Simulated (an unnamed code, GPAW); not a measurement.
**Optical response of Nb2SiO2 (model structure)**

Aim: the dielectric function of Nb2SiO2 (model structure), and the optical constants that follow from it. The cell was made here by substitution or stacking, whether or not such a phase is known. It was built so: All C replaced by Si and S replaced by O in the P-3m1 structure of Nb2CS2. The cell is first relaxed with the unnamed code.

Program: GPAW 26.7.0. Level of theory: DFT, LDA, plane-wave PAW (GPAW data sets), scalar-relativistic, RPA, optical limit. Results are calculated unless marked as measured.

## 1. The starting structure

It takes space group P-3m1 (No. 164, trigonal). Conventional cell: a = 3.063 Å, b = 3.063 Å, c = 8.008 Å, α = 90.00°, β = 90.00°, γ = 120.00°. Nearest to Nb lie 3 Si at 2.10 Å and 3 O at 2.34 Å. Si has 6 Nb at 2.10 Å nearest. O has 3 Nb at 2.34 Å nearest. All C replaced by Si and S replaced by O in the P-3m1 structure of Nb2CS2. Farther neighbours and most contacts between anions are not listed.

## 2. Relaxation

The structure was built or cut out here, so it is relaxed before any spectrum is computed.

This step: DFT, LDA, plane-wave PAW, default files, scalar-relativistic, relaxation (unnamed code).

File input.yaml:

```yaml
crystal:
  lattice:
    - [3.06295717, -2.9e-09, 0.0]
    - [-1.5314785825, 2.6525987214, 0.0]
    - [0.0, 0.0, 8.00828844]
  atoms:
    - { symbol: Nb, position: [0.6666666667, 0.3333333333, 0.859] }
    - { symbol: Nb, position: [0.3333333333, 0.6666666667, 0.141] }
    - { symbol: Si, position: [0.0, 0.0, 0.0] }
    - { symbol: O, position: [0.6666666667, 0.3333333333, 0.333] }
    - { symbol: O, position: [0.3333333333, 0.6666666667, 0.667] }
kpoints:
  mp_grid: { grid: [8, 8, 3] }
scf:
  occupations: { method: fermi_dirac, width: 0.05 }
hamiltonian:
  xc: lda
output:
  forces: true
  stress: true
relax:
  f_tol: 0.02
  max_steps: 50
  cell: {}
```

Run with:

```sh
dft run input.yaml --threads 1 --pin off --max-ram 4096MiB --backend cpu --events-out ev --progress --plain --runs-dir out
```

Numbers of over 12 decimals in the logs are rounded to 6 here.

The program printed:

```text
Engine: dft, x86_64-unknown-linux-gnu
Pseudopotentials: kind: paw
Pseudopotential: Nb, paw, valence charge 13, recommended cutoff 420 eV (normal), Nb.paw
Pseudopotential: Si, paw, valence charge 4, recommended cutoff 420 eV (normal), Si.paw
Pseudopotential: O, paw, valence charge 6, recommended cutoff 420 eV (normal), O.paw
Functional definition: SPW92
  exchange = slater_x
  correlation = pw_c
Crystal: 5 atoms, lattice volume = 65.066 Å³
Basis set: ecut = 420 eV, 1251 PW (Γ)
Bands: 26, of which v1, the nominal top of the filled ones, is band 21 counted from 1 (20 counted from 0)
Symmetry: 12 space group operations
Space group: P-3m1 (ITA 164), of the structure as read, at distance tolerance 4.0e-5 Å
k-points: 25 of 192
Non-local potential: Nb, projectors of the file, l = 0: 3, l = 1: 2, l = 2: 2, l = 3: 1
Non-local potential: Si, projectors of the file, l = 0: 2, l = 1: 2, l = 2: 2
Non-local potential: O, projectors of the file, l = 0: 2, l = 1: 2, l = 2: 1
PAW form: soft (Blöchl's): semilocal exchange-correlation on the pseudo side does not see the compensation charge
PAW frozen core: Nb, regenerated for the run's functional, and the local potential with it (the file was generated under x = pbe(κ = 0.804, μ = 0.219515), c = pbe(β = 0.066725))
PAW frozen core: Si, regenerated for the run's functional, and the local potential with it (the file was generated under x = pbe(κ = 0.804, μ = 0.219515), c = pbe(β = 0.066725))
PAW frozen core: O, regenerated for the run's functional, and the local potential with it (the file was generated under x = pbe(κ = 0.804, μ = 0.219515), c = pbe(β = 0.066725))
PAW one-centre angular grid: Nb, 590 points (default); XC on 64 Gauss nodes
PAW one-centre angular grid: Si, 110 points (default); XC on 64 Gauss nodes
PAW one-centre angular grid: O, 110 points (default); XC on 64 Gauss nodes
Initial density: superposition of atomic densities (neutral atoms: chi_scale 0, normalization atom), corrected by the library's trained network
Initial wavefunctions: pseudopotential atomic-orbital guess
Functional: x = slater, c = lda
SCF iter   1: F=—  HF=-10595.775975 eV  |F-HF|=—  |Δ(HF+E_count)|=         —  Δρ=2.17e-2  dr2=4.26e-1  ethr=1.77e-3  ⟨swp⟩=8.3  Hψ=3765  notcnv=0
preconditioner: auto → LDOS  [metal: Δε(μ)=0.024 eV  Ē_g=7.640 eV  σ=0.050 eV  W_gap=0.12  n_scr=24 (ndim 8)  ℏωp=23.5 eV  f_vac=0.114  D(μ)=2.30/eV (n_scr^D=24)  β→1.0]
SCF iter   2: F=—  HF=-10595.743204 eV  |F-HF|=—  |Δ(HF+E_count)|=   3.28e-2  Δρ=7.84e-3  dr2=4.53e-2  ethr=1.01e-3  ⟨swp⟩=2.3  Hψ=1140  notcnv=0  defer=8
SCF iter   3: F=—  HF=-10595.733436 eV  |F-HF|=—  |Δ(HF+E_count)|=   9.77e-3  Δρ=4.59e-3  dr2=1.86e-2  ethr=1.08e-4  ⟨swp⟩=3.0  Hψ=1333  notcnv=0  defer=8
SCF iter   4: F=—  HF=-10595.730393 eV  |F-HF|=—  |Δ(HF+E_count)|=   3.04e-3  Δρ=1.54e-3  dr2=2.31e-3  ethr=4.44e-5  ⟨swp⟩=2.4  Hψ=1010  notcnv=0  defer=8
SCF iter   5: F=—  HF=-10595.730056 eV  |F-HF|=—  |Δ(HF+E_count)|=   3.37e-4  Δρ=3.11e-4  dr2=7.51e-5  ethr=5.50e-6  ⟨swp⟩=2.0  Hψ=946  notcnv=0  defer=8
SCF iter   6: F=—  HF=-10595.730044 eV  |F-HF|=—  |Δ(HF+E_count)|=   1.27e-5  Δρ=4.85e-5  dr2=1.86e-6  ethr=1.79e-7  ⟨swp⟩=2.2  Hψ=1056  notcnv=0  defer=8
SCF iter   7: F=-10595.730043 eV  HF=-10595.730043 eV  |F-HF|=3.50e-8  |Δ(HF+E_count)|=   1.72e-7  Δρ=6.97e-6  dr2=3.99e-8  ethr=2.38e-10  ⟨swp⟩=4.2  Hψ=3217  notcnv=0
SCF 1 converged in 7 iterations: F = -10595.730043 eV  dr2 = 3.99e-8
  greatest PAW one-centre occupation: 0.997 electrons in one spin orbital (limit 2), on the Nb atom at site 1 (counted from 0), in its partial waves of l = 0
relax step   1: F+E_penalty+E_count = -10595.73004333 eV  Δ(F+E_penalty+E_count) = +0.000e0 eV  max|allowed force component| = 1.868e1 eV/Å  Δτ_max = 0.0000 Å  P = +60.320 GPa  Ω = 65.066 Å³  (7 SCF iters, dr2 threshold 1.00e-7 eV, accepted)
Crystal: 5 atoms, lattice volume = 68.140 Å³
Basis set: ecut = 420 eV, 1335 PW (Γ)
Initial density: handed on by an earlier stage of this run
Initial wavefunctions: those handed on with the density
SCF iter   1: F=—  HF=-10604.265711 eV  |F-HF|=—  |Δ(HF+E_count)|=         —  Δρ=8.55e-2  dr2=1.33e1  ethr=3.10e-3  ⟨swp⟩=7.9  Hψ=3408  notcnv=0
preconditioner: auto → LDOS  [metal: Δε(μ)=0.056 eV  Ē_g=8.776 eV  σ=0.050 eV  W_gap=0.27  n_scr=24 (ndim 8)  ℏωp=22.9 eV  f_vac=0.112  D(μ)=2.66/eV (n_scr^D=24)  β→1.0]
SCF iter   2: F=—  HF=-10602.452276 eV  |F-HF|=—  |Δ(HF+E_count)|=    1.81e0  Δρ=3.49e-2  dr2=4.82e-1  ethr=3.10e-3  ⟨swp⟩=4.5  Hψ=1801  notcnv=0  defer=7
SCF iter   3: F=—  HF=-10602.311097 eV  |F-HF|=—  |Δ(HF+E_count)|=   1.41e-1  Δρ=1.15e-2  dr2=2.14e-1  ethr=1.15e-3  ⟨swp⟩=3.0  Hψ=1560  notcnv=0  defer=2
SCF iter   4: F=—  HF=-10602.278126 eV  |F-HF|=—  |Δ(HF+E_count)|=   3.30e-2  Δρ=5.17e-3  dr2=2.18e-2  ethr=5.10e-4  ⟨swp⟩=2.8  Hψ=1184  notcnv=0  defer=2
SCF iter   5: F=—  HF=-10602.274943 eV  |F-HF|=—  |Δ(HF+E_count)|=   3.18e-3  Δρ=5.46e-4  dr2=2.41e-4  ethr=5.19e-5  ⟨swp⟩=2.0  Hψ=888  notcnv=0  defer=2
SCF iter   6: F=—  HF=-10602.274830 eV  |F-HF|=—  |Δ(HF+E_count)|=   1.13e-4  Δρ=1.73e-4  dr2=2.56e-5  ethr=5.74e-7  ⟨swp⟩=2.8  Hψ=1251  notcnv=0  defer=2
SCF iter   7: F=—  HF=-10602.274827 eV  |F-HF|=—  |Δ(HF+E_count)|=   3.45e-6  Δρ=5.03e-5  dr2=2.85e-6  ethr=6.10e-8  ⟨swp⟩=2.1  Hψ=890  notcnv=0  defer=2
SCF iter   8: F=-10602.274826 eV  HF=-10602.274826 eV  |F-HF|=1.03e-7  |Δ(HF+E_count)|=   5.30e-7  Δρ=1.44e-5  dr2=1.33e-7  ethr=1.19e-9  ⟨swp⟩=5.6  Hψ=2601  notcnv=0
SCF 2 converged in 8 iterations: F = -10602.274826 eV  dr2 = 1.33e-7
relax step   2: F+E_penalty+E_count = -10602.27482618 eV  Δ(F+E_penalty+E_count) = -6.545e0 eV  max|allowed force component| = 8.824e0 eV/Å  Δτ_max = 0.1954 Å  P = +23.809 GPa  Ω = 68.140 Å³  energy of the carried Pulay correction = -1.028e-2 eV  (8 SCF iters, dr2 threshold 5.00e-7 eV, accepted)
Crystal: 5 atoms, lattice volume = 72.436 Å³
Basis set: ecut = 420 eV, 1431 PW (Γ)
SCF iter   1: F=—  HF=-10606.068827 eV  |F-HF|=—  |Δ(HF+E_count)|=         —  Δρ=6.10e-2  dr2=6.95e0  ethr=3.10e-3  ⟨swp⟩=7.4  Hψ=3404  notcnv=0
preconditioner: auto → LDOS  [insulator: Δε(μ)=0.138 eV  Ē_g=8.981 eV  σ=0.050 eV  W_gap=0.58  n_scr=24 (ndim 8)  ℏωp=22.2 eV  f_vac=0.151  D(μ)=1.17/eV (n_scr^D=4)  ε∞_Penn≈7.1  β→1.0]
SCF iter   2: F=—  HF=-10606.276349 eV  |F-HF|=—  |Δ(HF+E_count)|=   2.08e-1  Δρ=7.74e-2  dr2=1.01e1  ethr=3.10e-3  ⟨swp⟩=4.5  Hψ=1870  notcnv=0
SCF iter   3: F=—  HF=-10604.896300 eV  |F-HF|=—  |Δ(HF+E_count)|=    1.38e0  Δρ=1.02e-2  dr2=1.34e-1  ethr=3.10e-3  ⟨swp⟩=3.4  Hψ=1478  notcnv=0
[...]
relax step   7: F+E_penalty+E_count = -10605.98619415 eV  Δ(F+E_penalty+E_count) = -2.805e-1 eV  max|allowed force component| = 9.789e-1 eV/Å  Δτ_max = 0.1929 Å  P = +4.576 GPa  Ω = 68.444 Å³  energy of the carried Pulay correction = -1.127e-2 eV  (8 SCF iters, dr2 threshold 5.00e-7 eV, accepted)
relax step   8: F+E_penalty+E_count = -10606.21224288 eV  Δ(F+E_penalty+E_count) = -2.260e-1 eV  max|allowed force component| = 6.209e-1 eV/Å  Δτ_max = 0.1990 Å  P = -1.005 GPa  Ω = 66.996 Å³  energy of the carried Pulay correction = -6.511e-3 eV  (7 SCF iters, dr2 threshold 5.00e-7 eV, accepted)
relax step   9: F+E_penalty+E_count = -10606.28537821 eV  Δ(F+E_penalty+E_count) = -7.314e-2 eV  max|allowed force component| = 4.453e-1 eV/Å  Δτ_max = 0.0543 Å  P = -3.877 GPa  Ω = 66.839 Å³  energy of the carried Pulay correction = -5.988e-3 eV  (7 SCF iters, dr2 threshold 5.00e-7 eV, accepted)
relax step  10: F+E_penalty+E_count = -10606.37407242 eV  Δ(F+E_penalty+E_count) = -8.869e-2 eV  max|allowed force component| = 2.641e-1 eV/Å  Δτ_max = 0.0782 Å  P = -3.464 GPa  Ω = 67.240 Å³  energy of the carried Pulay correction = -7.322e-3 eV  (6 SCF iters, dr2 threshold 5.00e-7 eV, accepted)
relax step  11: F+E_penalty+E_count = -10606.40051442 eV  Δ(F+E_penalty+E_count) = -2.644e-2 eV  max|allowed force component| = 5.210e-2 eV/Å  Δτ_max = 0.0533 Å  P = +0.875 GPa  Ω = 66.227 Å³  energy of the carried Pulay correction = -3.941e-3 eV  (7 SCF iters, dr2 threshold 5.00e-7 eV, accepted)
relax step  12: F+E_penalty+E_count = -10606.39586351 eV  Δ(F+E_penalty+E_count) = +4.651e-3 eV  max|allowed force component| = 2.430e-1 eV/Å  Δτ_max = 0.0100 Å  P = -1.351 GPa  Ω = 67.068 Å³  energy of the carried Pulay correction = -6.751e-3 eV  (6 SCF iters, dr2 threshold 5.00e-7 eV, rejected (line search))
relax step  13: F+E_penalty+E_count = -10606.40221396 eV  Δ(F+E_penalty+E_count) = -1.700e-3 eV  max|allowed force component| = 8.816e-3 eV/Å  Δτ_max = 0.0069 Å  P = +0.213 GPa  Ω = 66.487 Å³  energy of the carried Pulay correction = -4.815e-3 eV  (9 SCF iters, accepted)
relax step  14: F+E_penalty+E_count = -10606.40220484 eV  Δ(F+E_penalty+E_count) = +9.120e-6 eV  max|allowed force component| = 2.509e-3 eV/Å  Δτ_max = 0.0025 Å  P = +0.004 GPa  Ω = 66.522 Å³  energy of the carried Pulay correction = -4.932e-3 eV  (5 SCF iters, dr2 threshold 1.95e-7 eV, accepted)
relax step  15: F+E_penalty+E_count = -10606.42157142 eV  Δ(F+E_penalty+E_count) = -1.937e-2 eV  max|allowed force component| = 2.521e-3 eV/Å  Δτ_max = 0.0000 Å  P = +0.334 GPa  Ω = 66.522 Å³  stress off target by 1.07e0 GPa  SCF on the basis re-selected at this cell (its energy is not comparable with the rows above)  (7 SCF iters)
relax step  16: F+E_penalty+E_count = -10606.42268733 eV  Δ(F+E_penalty+E_count) = -1.116e-3 eV  max|allowed force component| = 1.285e-2 eV/Å  Δτ_max = 0.0197 Å  P = -0.041 GPa  Ω = 67.020 Å³  energy of the carried Pulay correction = -1.632e-3 eV  (5 SCF iters, dr2 threshold 5.00e-7 eV, accepted)
relax step  17: F+E_penalty+E_count = -10606.42252619 eV  Δ(F+E_penalty+E_count) = +1.611e-4 eV  max|allowed force component| = 2.141e-3 eV/Å  Δτ_max = 0.0034 Å  P = -0.008 GPa  Ω = 67.081 Å³  energy of the carried Pulay correction = -1.839e-3 eV  (5 SCF iters, dr2 threshold 1.32e-8 eV, accepted)
relax step  18: F+E_penalty+E_count = -10606.42456013 eV  Δ(F+E_penalty+E_count) = -2.034e-3 eV  max|allowed force component| = 2.364e-3 eV/Å  Δτ_max = 0.0000 Å  P = +0.005 GPa  Ω = 67.081 Å³  stress off target by 8.07e-2 GPa  SCF on the basis re-selected at this cell (its energy is not comparable with the rows above)  (6 SCF iters)
relax step  19: F+E_penalty+E_count = -10606.42445039 eV  Δ(F+E_penalty+E_count) = +1.097e-4 eV  max|allowed force component| = 5.931e-4 eV/Å  Δτ_max = 0.0021 Å  P = +0.005 GPa  Ω = 67.124 Å³  energy of the carried Pulay correction = -1.383e-4 eV  (5 SCF iters, dr2 threshold 1.63e-8 eV, accepted)
iter 1 solved again at ethr=2.80e-8 eV; its pass at ethr=3.10e-3 eV (dr2=1.17e-5 eV) is discarded
SCF iter   1: F=—  HF=-10606.424650 eV  |F-HF|=—  |Δ(HF+E_count)|=         —  Δρ=1.42e-5  dr2=1.62e-8  ethr=2.80e-8  ⟨swp⟩=4.2  Hψ=5284  notcnv=0
preconditioner: auto → LDOS  [metal: Δε(μ)=0.051 eV  Ē_g=8.603 eV  σ=0.050 eV  W_gap=0.24  n_scr=12 (ndim 8)  ℏωp=23.1 eV  f_vac=0.018  D(μ)=4.49/eV (n_scr^D=50)  β→1.0]
SCF iter   2: F=—  HF=-10606.424648 eV  |F-HF|=—  |Δ(HF+E_count)|=   2.24e-6  Δρ=3.76e-6  dr2=7.44e-9  ethr=3.85e-11  ⟨swp⟩=2.8  Hψ=1288  notcnv=0
SCF iter   3: F=—  HF=-10606.424648 eV  |F-HF|=—  |Δ(HF+E_count)|=   1.49e-9  Δρ=6.38e-7  dr2=2.16e-10  ethr=1.77e-11  ⟨swp⟩=2.0  Hψ=899  notcnv=0
SCF iter   4: F=-10606.424648 eV  HF=-10606.424648 eV  |F-HF|=4.00e-11  |Δ(HF+E_count)|=  1.09e-11  Δρ=2.59e-7  dr2=4.23e-11  ethr=1.00e-12  ⟨swp⟩=5.0  Hψ=2391  notcnv=0
SCF 20 converged in 4 iterations: F = -10606.424648 eV  dr2 = 4.23e-11
relax step  20: F+E_penalty+E_count = -10606.42464807 eV  Δ(F+E_penalty+E_count) = -1.977e-4 eV  max|allowed force component| = 6.144e-4 eV/Å  Δτ_max = 0.0000 Å  P = +0.006 GPa  Ω = 67.124 Å³  stress off target by 1.71e-2 GPa  SCF on the basis re-selected at this cell (its energy is not comparable with the rows above)  (4 SCF iters)
basis re-selected at this cell: Δ(F+E_penalty+E_count) = -1.977e-4 eV, ΔP = +0.001 GPa vs the last step (what re-selecting the basis moved, of the pressure what is left beyond the Pulay correction that the steps carried, after the strain that the cell walked since its last selection, with what the two solves' SCF thresholds leave and, on support functions, any second-order correction that the steps lacked; it is no m [...]
SCF converged after 4 iterations
Free energy (F): -10606.424648 eV
Harris-Foulkes:  -10606.424648 eV  (|F-HF|=4.00e-11)
Internal energy: -10606.387094 eV  (E = F + TS)
E sigma→0 (E₀):  -10606.405871 eV
Entropy (-TS):   -0.037554 eV (-7.511 meV/atom)
Fermi energy:    13.447999 eV
--- Per-component energies (eV) ---
  E_band       = -211.475942
  E_kinetic    = 1184.290072
  E_local      = -2793.527415  (includes V_loc(G=0)·N_el)
  E_nonlocal   = 372.126676
  E_hartree    = 991.784014
  E_xc         = -550.501024
  E_vxc        = -661.258722  (∫ρ·V_xc dr)
  E_paw        = -6709.329797  (= ΣΔE_a)
  E_vpaw       = -296.679596  (= ΣTr[D̂ρ^β])
  E_aug_tail   = 0.004980  (compensation charges beyond the density's cutoff)
  E_ewald      = -3102.364162
  E_core_change = 1.129562  (= ΣΔE_core)
  E_smearing   = -0.037554  (= −TS)
  E_closure    = -0.000000  (closes the sum)
  Σ components = -10606.424648   (vs F -10606.424648, Δ=0.00e0)
--- Forces (eV/Å), atoms counted from 1 ---
  atom   1  Nb    -0.00000000     0.00000000     0.00061437
  atom   2  Nb     0.00000000    -0.00000000    -0.00061437
  atom   3  Si     0.00000000     0.00000000     0.00000000
  atom   4  O     -0.00000000    -0.00000000    -0.00030926
  atom   5  O      0.00000000     0.00000000     0.00030926
  max |Σ_I F_I| component: 1.85e-17 eV/Å
--- Stress (GPa, compression-positive) ---
        0.000774      -0.000000      -0.000000
       -0.000000       0.000774      -0.000000
        0.000000      -0.000000       0.017074
  P = ⅓ Tr σ = 0.0062 GPa (0.062 kbar)
--- Relaxed structure (17 steps of the walk, 16 accepted, 3 SCFs on fresh bases) ---
  F+E_penalty+E_count = -10606.42464807 eV   max|allowed force component| = 6.144e-4 eV/Å   (the final SCF, on the basis selected at the relaxed cell)
  cell:  # Å, volume = 67.1236 Å³
    - [2.973916, -2.8092645454209466e-9, 1.2812272314968087e-17]
    - [-1.486958, 2.575487, -6.4061361574840645e-18]
    - [3.34984678449102e-17, 0, 8.763698]
  atoms:
    - { symbol: Nb, position: [0.666667, 0.333333, 0.757178] }
    - { symbol: Nb, position: [0.333333, 0.666667, 0.242822] }
    - { symbol: Si, position: [0, 0, -1.137234044092228e-18] }
    - { symbol: O, position: [0.666667, 0.333333, 0.365725] }
    - { symbol: O, position: [0.333333, 0.666667, 0.634275] }
```

It took 33 s on 1 thread of Intel Xeon Platinum 8488C (Sapphire Rapids), shared host; peak memory 0.41 GiB.

Relaxation path:

```csv
step,energy less that of the first step (eV),largest force component (eV/Å),pressure (GPa),volume (Å³)
1,0.0000,18.6847,60.32,65.07
2,-6.5448,8.8241,23.81,68.14
3,-9.1430,2.7527,13.81,72.44
4,-9.5734,0.8681,4.78,78.22
5,-9.7340,0.5051,2.31,76.69
6,-9.9756,0.5000,2.22,72.56
7,-10.2562,0.9789,4.58,68.44
8,-10.4822,0.6209,-1.00,67.00
9,-10.5553,0.4453,-3.88,66.84
10,-10.6440,0.2641,-3.46,67.24
11,-10.6705,0.0521,0.88,66.23
12,-10.6658,0.2430,-1.35,67.07
13,-10.6722,0.0088,0.21,66.49
14,-10.6722,0.0025,0.00,66.52
15*,-10.6915,0.0025,0.33,66.52
16,-10.6926,0.0129,-0.04,67.02
17,-10.6925,0.0021,-0.01,67.08
18*,-10.6945,0.0024,0.00,67.08
19,-10.6944,0.0006,0.01,67.12
20*,-10.6946,0.0006,0.01,67.12
```

Relaxation steps marked * repeat the geometry before them on a plane-wave basis chosen anew for their cell, so energy and pressure can jump there. Relaxation step 12 was tried and not accepted.

The run keeps the 12 symmetry operations that it works with, so distortions that break them were not tested.

```csv
"conventional cell, symmetrised",before,after,change
a (Å),3.063,2.974,-2.9 %
b (Å),3.063,2.974,-2.9 %
c (Å),8.008,8.764,+9.4 %
volume (Å³/atom),13.01,13.42,+3.2 %
```

The atoms that moved most (Å, as changes of fractional coordinates times the final cell):

```csv
atom,dx,dy,dz,length
Nb2,0.000,0.000,0.892,0.892
Nb1,0.000,0.000,-0.892,0.892
O4,0.000,0.000,0.287,0.287
O5,0.000,0.000,-0.287,0.287
```

Final coordinates:

```xyz
5
Lattice="2.9739 0.0000 0.0000 -1.4870 2.5755 0.0000 0.0000 0.0000 8.7637" Properties=species:S:1:pos:R:3 pbc="T T T"
Nb    1.4870    0.8585    6.6357
Nb    0.0000    1.7170    2.1280
Si    0.0000    0.0000    0.0000
O     1.4870    0.8585    3.2051
O     0.0000    1.7170    5.5586
```

The relaxation ends with a largest force component of 6.1e-4 eV/Å and a pressure of 0.01 GPa.

(Part 1 of 2 ends here.)

[Machine, clock and banner lines and Python warnings are left out of the logs.]

[Logs are printed without paths, hosts, clocks, repeated set-up lines and the standing remarks that a program may print on its own settings, such as how far it seeks lower states.]

[Hosts, paths, dates, database ids (printed as entryN), source tags and the programs' standing remarks are cut or masked in the printed files.]
